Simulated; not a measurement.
## TiO2 monolayer (2H): phonon inputs changed

Aim: a phonon run on TiO2 monolayer (2H) at the usual settings, then tests of other inputs against it.

Method: DFT LDA, scalar-relativistic, plane waves, PAW.

### 1. Set-up

The cell holds 3 atoms: 1 Ti and 2 O. Cell: a = 2.824 Å, b = 2.824 Å, c = 28.700 Å, α = 90.0°, β = 90.0°, γ = 120.0°. Vacuum lies along c.

### 2. Phonons on a q mesh

The cell comes from relaxations at this level that are not shown. Stability and thermal properties need the whole zone. Linear response on a 6×6×1 q mesh gives force constants as far as a supercell of that size would.

File input.yaml:

```yaml
crystal:
  lattice:
    - [2.8240035933, 0.0, 0.0]
    - [-1.4120017967, 2.4456588521, 0.0]
    - [0.0, 0.0, 28.7]
  atoms:
    - { symbol: Ti, position: [0.3333333333, 0.6666666667, 0.3484320557] }
    - { symbol: O, position: [0.6666666667, 0.3333333333, 0.3871158937] }
    - { symbol: O, position: [0.6666666667, 0.3333333333, 0.3097482178] }
  periodic: [true, true, false]
kpoints:
  mp_grid: { grid: [12, 12, 1] }
hamiltonian:
  xc: lda
scf:
  occupations: { method: fixed }
output:
  eigenvalues: true
phonons:
  method: dfpt
  dielectric: true
  raman: true
  qmesh: [6, 6, 1]
  temperatures: { t_max: 1000, t_step: 50 }
  qpath:
    path:
      - [0.0, 0.0, 0.0]
      - [0.5, 0.0, 0.0]
      - [0.33333333, 0.33333333, 0.0]
      - [0.0, 0.0, 0.0]
    npoints: 10
  isolated: true
```

Command:

```console
dft run input.yaml --threads 8 --pin off --max-ram 14336MiB --backend cpu --events-out ev --progress --plain --runs-dir out
```

Numbers of over 12 decimals in the logs are rounded to 6 here.

Log:

```text
Warning: phonons: the dynamical matrix that this run interpolates holds no multipole term above the dipole-dipole one, and a site of this crystal is no centre of inversion, so its interpolated transverse optical and acoustic branches and sound speeds can stay off near Gamma, and the density of states and the thermodynamics with them. What a run solves at a wave vector of phonons.qpoints, Gamma apart, where the deck admits one, is free of this, and under fd what a larger phonons.supercell samples
Warning: phonons.dielectric: true without phonons.rigid_motions: the static dielectric tensor ε⁰ will be withheld (ε∞, Z* and the rows of modes are given); for a crystal or a slab, whose only rigid motions are the translations, set phonons.rigid_motions: translations
Warning: crystal.symmetry: narrowed to the stabiliser of the run's FFT grids — unitary ops 12 → 6. A phonons.method: dfpt run fills in the rows of the dynamical matrix that it does not solve by its symmetry operations, which is exact only for operations that map its FFT grids onto themselves: filled in by any other, the frequencies could depend on the order in which like atoms are typed, or, by more than the grids' own error, on where the crystal sits among the grids' points. Excluded: 6 operations. The run can therefore solve more perturbations, solve them on more k-points, or both, and cost more. [rest of the remark cut]
Engine: dft, x86_64-unknown-linux-gnu
Pseudopotentials: kind: paw
Pseudopotential: Ti, paw, valence charge 12, recommended cutoff 420 eV (normal), Ti.paw
Pseudopotential: O, paw, valence charge 6, recommended cutoff 420 eV (normal), O.paw
Functional definition: SPW92
  exchange = slater_x
  correlation = pw_c
Crystal: 3 atoms, lattice volume = 198.218 Å³
Basis set: ecut = 420 eV, 3899 PW (Γ), exchange–correlation on 40×40×384 points (8 copies of the dense FFT grid, shifted against one another)
Bands: 16, of which v1, the nominal top of the filled ones, is band 12 counted from 1 (11 counted from 0)
Symmetry: 12 space group operations
k-points: 43 of 144 (irreducible under 2 space group operations, time reversal used)
Non-local potential: Ti, projectors of the file, l = 0: 3, l = 1: 2, l = 2: 3, l = 3: 1
Non-local potential: O, projectors of the file, l = 0: 2, l = 1: 2, l = 2: 1
PAW form: soft (Blöchl's): semilocal exchange-correlation on the pseudo side does not see the compensation charge
PAW frozen core: Ti, regenerated for the run's functional, and the local potential with it (the file was generated under x = pbe(κ = 0.804, μ = 0.219515), c = pbe(β = 0.066725))
PAW frozen core: O, regenerated for the run's functional, and the local potential with it (the file was generated under x = pbe(κ = 0.804, μ = 0.219515), c = pbe(β = 0.066725))
PAW one-centre angular grid: Ti, 590 points (default); XC on 64 Gauss nodes
PAW one-centre angular grid: O, 110 points (default); XC on 64 Gauss nodes
Initial density: superposition of atomic densities (neutral atoms: chi_scale 0, normalization atom), corrected by the library's trained network
Initial wavefunctions: pseudopotential atomic-orbital guess
Functional: x = slater, c = lda
SCF iter   1: F=—  HF=-3563.291529 eV  |F-HF|=—  |Δ(HF+E_count)|=         —  Δρ=9.03e-3  dr2=1.05e-1  ethr=1.77e-3  ⟨swp⟩=7.3  Hψ=4547  notcnv=0  defer=76
preconditioner: auto → none  [insulator: Δε(μ)=1.105 eV  Ē_g=9.854 eV  n_scr=16 (ndim 8)  ℏωp=10.5 eV  f_vac=0.820  ε∞_Penn≈2.1]
SCF iter   2: F=—  HF=-3563.295407 eV  |F-HF|=—  |Δ(HF+E_count)|=   3.88e-3  Δρ=9.30e-3  dr2=1.93e-1  ethr=4.39e-4  ⟨swp⟩=3.4  Hψ=1909  notcnv=0  defer=75
SCF iter   3: F=—  HF=-3563.266065 eV  |F-HF|=—  |Δ(HF+E_count)|=   2.93e-2  Δρ=3.27e-3  dr2=1.43e-2  ethr=4.39e-4  ⟨swp⟩=3.1  Hψ=1200  notcnv=0  defer=77
SCF iter   4: F=—  HF=-3563.263685 eV  |F-HF|=—  |Δ(HF+E_count)|=   2.38e-3  Δρ=9.37e-4  dr2=6.13e-4  ethr=5.97e-5  ⟨swp⟩=3.2  Hψ=1340  notcnv=0  defer=85
SCF iter   5: F=—  HF=-3563.263718 eV  |F-HF|=—  |Δ(HF+E_count)|=   3.36e-5  Δρ=1.55e-4  dr2=1.50e-5  ethr=2.55e-6  ⟨swp⟩=3.3  Hψ=1531  notcnv=0  defer=86
SCF iter   6: F=—  HF=-3563.263732 eV  |F-HF|=—  |Δ(HF+E_count)|=   1.41e-5  Δρ=3.55e-5  dr2=1.36e-6  ethr=6.24e-8  ⟨swp⟩=3.4  Hψ=1581  notcnv=0  defer=86
SCF iter   7: F=—  HF=-3563.263809 eV  |F-HF|=—  |Δ(HF+E_count)|=   7.71e-5  Δρ=8.11e-6  dr2=4.90e-8  ethr=5.69e-9  ⟨swp⟩=3.5  Hψ=1571  notcnv=0  defer=79
SCF iter   8: F=—  HF=-3563.263810 eV  |F-HF|=—  |Δ(HF+E_count)|=   6.37e-7  Δρ=1.72e-6  dr2=3.13e-9  ethr=2.04e-10  ⟨swp⟩=3.8  Hψ=1394  notcnv=0  defer=79
SCF iter   9: F=-3563.263810 eV  HF=-3563.263810 eV  |F-HF|=1.18e-11  |Δ(HF+E_count)|=   1.68e-9  Δρ=1.48e-7  dr2=1.94e-11  ethr=1.00e-12  ⟨swp⟩=17.7  Hψ=7788  notcnv=0
SCF 1 converged in 9 iterations: F = -3563.263810 eV  dr2 = 1.94e-11
  greatest PAW one-centre occupation: 0.999 electrons in one spin orbital (limit 2), on the Ti atom at site 0 (counted from 0), in its partial waves of l = 0
DFPT response loops at Γ: preconditioner auto → none (the input reference at scf.mixing.eps_inf says where Resta's filter doesn't serve); β = 0.50; Broyden in place of MSR1
── the response to a field inside a basis, on 12×12×1 k-points: an SCF that follows is theirs, and a resumed run solves both again ──
Bands: 13, of which v1, the nominal top of the filled ones, is band 12 counted from 1 (11 counted from 0)
k-points: 42 of 144 (irreducible under 2 space group operations, time reversal used)
Initial density: handed on by an earlier stage of this run
Initial wavefunctions: pseudopotential atomic-orbital guess (no wavefunctions were taken with the density)
Eigensolver: Dense (42 Hₖ)
SCF iter   1: F=—  HF=-3563.267191 eV  |F-HF|=—  |Δ(HF+E_count)|=         —  Δρ=2.53e-4  dr2=2.59e-5  ethr=1.00e-1
preconditioner: auto → none  [insulator: Δε(μ)=1.175 eV  Ē_g=7.747 eV  n_scr=16 (ndim 8)  ℏωp=10.5 eV  f_vac=0.816  ε∞_Penn≈2.9]
SCF iter   2: F=—  HF=-3563.267186 eV  |F-HF|=—  |Δ(HF+E_count)|=   4.86e-6  Δρ=1.40e-4  dr2=3.37e-5  ethr=1.08e-7
SCF iter   3: F=—  HF=-3563.267188 eV  |F-HF|=—  |Δ(HF+E_count)|=   1.80e-6  Δρ=1.50e-4  dr2=4.26e-5  ethr=1.08e-7
SCF iter   4: F=—  HF=-3563.267181 eV  |F-HF|=—  |Δ(HF+E_count)|=   6.84e-6  Δρ=2.02e-5  dr2=3.10e-7  ethr=1.08e-7
SCF iter   5: F=—  HF=-3563.267181 eV  |F-HF|=—  |Δ(HF+E_count)|=   2.45e-8  Δρ=3.01e-6  dr2=4.91e-9  ethr=1.29e-9
SCF iter   6: F=-3563.267181 eV  HF=-3563.267181 eV  |F-HF|=6.46e-11  |Δ(HF+E_count)|=  7.99e-10  Δρ=3.06e-7  dr2=8.66e-11  ethr=2.05e-11
SCF 1 converged in 6 iterations: F = -3563.267181 eV  dr2 = 8.66e-11
DFPT response loops at Γ: mixed as the last ones told, above
DFPT response loops at Γ: mixed as the last ones told, above
NSCF: frozen V_eff on 19 k-points
NSCF: frozen V_eff on 156 k-points
DFPT response loops at q = (0, 0.166667, 0) (fractional): mixed as the last ones told, above
NSCF: frozen V_eff on 156 k-points
DFPT response loops at q = (0, 0.333333, 0) (fractional): mixed as the last ones told, above
NSCF: frozen V_eff on 86 k-points
DFPT response loops at q = (0, -0.5, 0) (fractional): mixed as the last ones told, above
NSCF: frozen V_eff on 288 k-points
DFPT response loops at q = (0.166667, 0.166667, 0) (fractional): mixed as the last ones told, above
NSCF: frozen V_eff on 288 k-points
DFPT response loops at q = (0.166667, 0.333333, 0) (fractional): mixed as the last ones told, above
NSCF: frozen V_eff on 156 k-points
DFPT response loops at q = (0.333333, 0.333333, 0) (fractional): mixed as the last ones told, above
SCF converged after 9 iterations
Free energy (F): -3563.263810 eV
Harris-Foulkes:  -3563.263810 eV  (|F-HF|=1.18e-11)
Internal energy: -3563.263810 eV  (E = F + TS)
E sigma→0 (E₀):  -3563.263810 eV
Fermi energy:    -8.890099 eV
--- Per-component energies (eV) ---
  E_band       = -617.647512
  E_kinetic    = 622.412466
  E_local      = -47721.069444  (includes V_loc(G=0)·N_el)
  E_nonlocal   = 107.642003
  E_hartree    = 23462.310796
  E_xc         = -242.591834
  E_vxc        = -309.321271  (∫ρ·V_xc dr)
  E_paw        = -1291.014977  (= ΣΔE_a)
  E_vpaw       = -241.937858  (= ΣTr[D̂ρ^β])
  E_aug_tail   = 0.005121  (compensation charges beyond the density's cutoff)
  E_ewald      = 21498.522267
  E_core_change = 0.519793  (= ΣΔE_core)
  E_smearing   = -0.000000  (= −TS)
  E_closure    = -0.000000  (closes the sum)
  Σ components = -3563.263810   (vs F -3563.263810, Δ=0.00e0)
--- Band table (eV; the first three rows and the last of 43) ---
  k-point 0: bands = [... 8 lower, -11.9366, -10.5108, -10.5108, -9.1977, -5.6259, -4.3864, -4.3864, -4.3739]
  k-point 1: bands = [... 8 lower, -11.8408, -10.7106, -10.6260, -9.0866, -5.8655, -4.4439, -4.4082, -4.2902]
  k-point 2: bands = [... 8 lower, -11.5757, -11.1329, -10.9163, -8.9522, -6.4334, -4.4932, -4.4636, -4.1477]
  k-point 42: bands = [... 8 lower, -11.9560, -11.1724, -10.9618, -9.0995, -7.7135, -5.1204, -3.9227, -3.7784]
--- Phonons (Γ-DFPT): 6 representative perturbations + reference, on 43 of 144 k-points (Σ response iterations 32) ---
  ASR residual: 1.845e-4 → 0.000e0 eV/Å²; symmetrization residual: 8.001e-6 eV/Å²
  The last average, over the group as it would stand without the narrowing to the FFT grids, took up to 3.114e-7 eV/Å² of the zone centre's force constants
  ASR residual per site (eV/Å²): 2.74e-5 1.85e-4 1.84e-4
  Γ frequencies (cm⁻¹): -307.32 -307.32 0.00 0.00 0.00 442.84 442.84 638.51 748.15
  ε∞ (high-frequency dielectric tensor):
        1.967670     0.000000     0.000000
       -0.000000     1.967670     0.000000
        0.000000     0.000000     1.117435
  α∞ (the layer's polarisability for a field applied outside it; Å, Gaussian; ε∞ is over the cell's 28.700 Å):
        2.210036     0.000000     0.000000
       -0.000000     2.210036     0.000000
        0.000000     0.000000     0.268206
  ε⁰ (static dielectric tensor): not given — the deck does not say what the cell's rigid motions are, and on a molecule in a box or a wire the rigid rotations would enter the sum over the modes at Γ. For a crystal or a slab, whose only rigid motions are the translations, set phonons.rigid_motions: translations.
  Born effective charges Z* (e; rows j = field, columns β = displacement):
    site 0:
         4.91905    0.00000    0.00000
        -0.00000    4.91905    0.00000
         0.00000    0.00000    0.63725
    site 1:
        -2.45953    0.00000    0.00000
         0.00000   -2.45953    0.00000
        -0.00000    0.00000   -0.31863
    site 2:
        -2.45953   -0.00000   -0.00000
         0.00000   -2.45953   -0.00000
         0.00000   -0.00000   -0.31863
  Z* charge neutrality: 9.554e-4 e pre-enforcement
  solved inside a basis spanned on kpoints, on 12×12×1 k-points: ε∞ is read to err by 4.3e-3, Z* by 1.7e-2 e (field_mesh: kpoints solves on kpoints); Z* is corrected for what the basis lacks
  Raman tensors (in the event stream and the table raman_tensors.tsv): an entry may err by 7.2e-2 Å², one of the second-order susceptibility by 9.1e-2 pm/V (basis, points and sum rule); their sum over the sites missed zero by 8.444e-5 Å² ahead of its enforcement
  optical modes at Γ without the LO–TO term, one row a degenerate level:
      ω (cm⁻¹)  modes    IR ((D/Å)²/amu)  static Raman (Å⁴/amu)  depolarisation
       -307.32      2             0.0000                16.9638           0.750
        442.84      2            58.2173               137.2861           0.750
        638.51      1             0.4885                 0.0000               —
        748.15      1             0.0000               261.2310           0.111
--- Phonons (arbitrary-q DFPT): 7 irreducible q on the 6×6×1 mesh ---
  q = [0.0000, 0.0000, 0.0000] (star 1, of the zone-centre solve; hermiticity 2.78e-7, symmetrization 1.39e-7, taken by the last average 1.08e-8): -307.32 -307.32 -0.00 0.00 0.00 442.84 442.84 638.51 748.15
  q = [0.0000, 0.1667, 0.0000] (star 6, 9 solved perturbations on 78 of 144 k-point pairs; hermiticity 4.90e-7, symmetrization 6.11e-11, taken by the last average 7.04e-8): -248.77 -246.18 68.95 116.86 223.41 426.97 571.81 660.15 745.64
  q = [0.0000, 0.3333, 0.0000] (star 6, 9 solved perturbations on 78 of 144 k-point pairs; hermiticity 3.37e-7, symmetrization 1.13e-9, taken by the last average 3.31e-8): -238.91 82.29 213.07 256.05 395.59 415.25 485.71 632.63 745.41
  q = [0.0000, -0.5000, 0.0000] (star 3, 9 solved perturbations on 43 of 144 k-point pairs; hermiticity 1.31e-5, symmetrization 1.33e-5, taken by the last average 2.00e-7): -267.89 204.45 255.87 329.37 377.50 450.44 538.82 567.49 744.52
  q = [0.1667, 0.1667, 0.0000] (star 6, 6 solved perturbations in 666 linear systems a pass and spin channel, the states on 144 of 144 k-point pairs; hermiticity 1.17e-7, symmetrization 5.76e-11, taken by the last average 2.07e-8): -234.23 -93.09 213.25 227.56 344.25 409.60 505.30 645.15 744.14
  q = [0.1667, 0.3333, 0.0000] (star 12, 9 solved perturbations on 144 of 144 k-point pairs: no pair is spared here; hermiticity 1.77e-7, symmetrization 0.00e0, taken by the last average 6.79e-8): -277.46 205.56 311.83 326.23 391.47 453.92 477.79 589.26 741.06
  q = [0.3333, 0.3333, 0.0000] (star 2, 6 solved perturbations in 327 linear systems a pass and spin channel, the states on 78 of 144 k-point pairs; hermiticity 5.47e-6, symmetrization 2.00e-6, taken by the last average 5.38e-8): -302.34 246.79 353.73 364.99 441.81 462.41 466.19 539.91 736.57
  sum rule: each row above includes the acoustic sum rule's correction from the zone centre's row sums; it moved no ω² by more than (1.77 cm⁻¹)²
  mesh force constants: q→R imaginary residual 1.39e-16; ASR residual 1.845e-4 → 0.000e0 eV/Å²; symmetrization residual 4.263e-14 eV/Å²
  interpolated dispersion: 31 rows × 9 modes
  density of states and harmonic sums: on the 30×30×1 q-mesh, interpolated from the force constants of a 6×6×1 supercell (with the dipole–dipole term)
  largest difference from the sums on the solved wave vectors: F 2.19e-2 eV, S 3.00e-5 and C_V 7.97e-6 eV/K
  zero-point energy: 0.201511 eV/cell   skipped modes (ω ≤ 0): 128, of them read as no rigid motion or as one in doubt: 125 (1.348e0 modes/cell left out, lowest -307.32 cm⁻¹)   left out of the sums: 1.50e-1 of the cell's modes: C_V's classical limit lies that fraction below 3 k_B per atom; for a crystal, a wire or a layer, F and S can be off by more, and a phonons.interpolated_qmesh denser along its periods is the remedy for the sampling
```

The job ended after 3.6 min (8 threads of Intel Xeon 6975P-C (Granite Rapids), shared host; peak memory 2.1 GiB).

Reading the cycles: dr2 is the Hartree energy of the density residual (eV), the measure of convergence; HF is the Harris–Foulkes estimate of the energy, which meets the free energy F at convergence.

Numbers from this step:

```yaml
gap_on_the_k_mesh: 1.177 eV
sum_rule_residual_before_enforcement: 1.85e-4 eV/Å²
miss_of_the_charge_sum_rule: 9.55e-4 e
estimated_error_of_the_dielectric_tensor: 0.004343
estimated_error_of_the_born_charges: 0.01738 e
lowest_frequency_on_the_path: -307.3 cm⁻¹
point_group: -6m2
highest_frequency_on_the_path_or_at_a_solved_wavevector: 748.2 cm⁻¹
area_per_atom: 2.302 Å²
highest_optical_mode_at_the_zone_centre_no_lo_to_term: 748.1 cm⁻¹
lowest_optical_zone_centre_mode: -307.3 cm⁻¹
largest_born_charge_third_of_the_trace: 3.492 e
lowest_mode_on_the_q_mesh_acoustic_modes_at_gamma_apart: -307.3 cm⁻¹
```

Frequencies (cm⁻¹) solved at each irreducible wavevector; negative means imaginary. Frequencies by wavevector, by row:

| q in reciprocal lattice units | star | mode 1 | mode 2 | mode 3 | mode 4 | mode 5 | mode 6 | mode 7 | mode 8 | mode 9 |
| --- | --- | --- | --- | --- | --- | --- | --- | --- | --- | --- |
| 0 0 0 | 1 | -307.3 | -307.3 | 0 | 0 | 0 | 442.8 | 442.8 | 638.5 | 748.1 |
| 0 0.1667 0 | 6 | -248.8 | -246.2 | 69 | 116.9 | 223.4 | 427 | 571.8 | 660.1 | 745.6 |
| 0 0.3333 0 | 6 | -238.9 | 82.3 | 213.1 | 256.1 | 395.6 | 415.2 | 485.7 | 632.6 | 745.4 |
| 0 -0.5 0 | 3 | -267.9 | 204.4 | 255.9 | 329.4 | 377.5 | 450.4 | 538.8 | 567.5 | 744.5 |
| 0.1667 0.1667 0 | 6 | -234.2 | -93.1 | 213.2 | 227.6 | 344.2 | 409.6 | 505.3 | 645.1 | 744.1 |
| 0.1667 0.3333 0 | 12 | -277.5 | 205.6 | 311.8 | 326.2 | 391.5 | 453.9 | 477.8 | 589.3 | 741.1 |
| 0.3333 0.3333 0 | 2 | -302.3 | 246.8 | 353.7 | 365 | 441.8 | 462.4 | 466.2 | 539.9 | 736.6 |

Symmetry leaves 7 wavevectors to solve. The lowest mode among them, the acoustic zeros apart, lies at Γ and is imaginary, 307.3i cm⁻¹, so the energy falls along it.

(Part 1 of 2 ends here.)

[Logs are printed without paths, hosts, clocks, repeated set-up lines and the standing remarks that a program may print on its own settings, such as how far it seeks lower states.]

[Hosts, paths, dates, database ids (printed as entryN), source tags and the programs' standing remarks are cut or masked in the printed files.]
